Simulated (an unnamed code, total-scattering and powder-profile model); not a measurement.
## The PDF of BeCd3

Space group P6_3/mmc (no. 194), a = 5.6880 Å, c = 5.3211 Å.

```
site  atom       x       y    z
  6h    Cd  0.1684  0.3369  1/4
  2d    Be     1/3     2/3  3/4
```

The structure is made up (other elements in a known structure type) and was relaxed with DFT (r2SCAN) in that symmetry; it need not be stable.

Simulated PDF in the usual small-box form: Gaussian pair peaks weighted by bi bj/⟨b⟩² (atomic numbers for X-rays), the baseline −4πρ₀r, resolution damping and a Fourier cut at Qmax. Settings: X-ray weights (bi = Z), Uiso Cd 0.0042, Be 0.0073 Å², Qmax 20 Å⁻¹, Qdamp 0.03 Å⁻¹, Qbroad 0.01 Å⁻¹, δ₂ 2 Å², r up to 10.0 Å.

Predict G(r) up to 10 Å.

| maximum (Å) | G (Å⁻²) | heaviest pairs near it |
| --- | --- | --- |
| 2.83 | 6.0 | Cd–Cd 2.814 to 2.874 Å, 4 per Cd on average; Cd–Be 2.844 Å, 2 per Cd on average |
| 3.14 | 5.2 | Cd–Cd 3.136 Å, 4 per Cd on average |
| 4.22 | 4.6 | Cd–Cd 4.213 to 4.254 Å, 6 per Cd on average |

Weights bi bj/⟨b⟩² an atom pair: Cd–Cd 1.68, Cd–Be 0.14, Be–Be 0.01.

Further pairs under 3.3 Å, not among the heaviest above: Cd–Be 3.117 Å, 2 per Cd.

Maxima of clear prominence from the shortest distance on, r in Å (G in Å⁻²): 2.83 (6.0), 3.14 (5.2), 3.53 (-1.9), 3.82 (-2.2), 4.22 (4.6), 5.04 (7.1), 5.69 (1.6), 6.05 (3.5), 6.48 (2.6), 7.19 (2.8), 7.68 (6.9), 8.18 (-2.6), 8.60 (2.4), 9.14 (11.0), 9.50 (-1.4), 9.93 (2.5).

Run time: 23 s on 4 threads of AMD EPYC 9B45 (Zen 5), shared host (unnamed code, cell relaxation, r2SCAN, BeCd3, 8 atoms, k-mesh 5×5×6, cutoff 500 eV).

[Logs are printed without paths, hosts, clocks, repeated set-up lines and the standing remarks that a program may print on its own settings, such as how far it seeks lower states.]

[A formula made up here can match a known compound.]
